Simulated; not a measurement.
Entries from a set of simulations; values are calculated unless marked as measured.

Mg(0001) film of 5 layers: electron–phonon coupling and resistivity. The cell holds 5 atoms: 5 Mg. Its edges and angles: a = 3.149 Å, b = 3.149 Å, c = 44.729 Å, α = 90.0°, β = 90.0°, γ = 120.0°. It derives from Mg. Vacuum lies along c. The calculation used DFT PBEsol, scalar-relativistic, plane waves, PAW (and 1 further level or step), with cutoff 420 eV, 12×12×1 k-mesh, Methfessel-Paxton occupations, smearing width 0.2 eV, 24×24×1 scattering mesh, 6×6×1 q-mesh in one of its runs. The run is PBEsol, q 6×6×1, k 12×12×1, scattering 24×24×1, the coupling constant λ is 0.284 and the log mean phonon energy ħω_log is 17.6 meV. The states at the Fermi level are 1.10 states/eV/spin/cell. The sheet resistance at 300 K is 41.5 Ω per square and the change between its two finest scattering meshes is λ 6 %, resistivity at 300 K 6 %. The time of that run is 51 min. It took 8 runs, 1.5 h in all on 4 threads of Arm Neoverse V1, shared host (the runs of this entry). On the last rung that gave a resistivity at the base settings (q 6×6×1, k 12×12×1, scattering 24×24×1), Mg(0001) film of 5 layers has λ = 0.28 and a phonon-limited sheet resistance of 41.5 Ω per square at 300 K. Values taken over the cell's volume include its vacuum. The program's warnings: eigensolver not converged and symmetry narrowed by fft grid. The structure is a hand-built model. By the run's own test, which takes the component that moves most, the resistivity at 300 K moves by 6 % between its two finest scattering meshes, so it is not converged. In the run quoted no mode is imaginary at the wavevectors of the 6×6×1 mesh; wavevectors off that mesh are interpolated. Only scattering by harmonic phonons counts; impurities, grain boundaries and thermal expansion are left out. The structure was built by hand as an ordered model, and its stability against other phases was not tested.

[Hosts, paths, dates, database ids (printed as entryN), source tags and the programs' standing remarks are cut or masked in the printed files.]
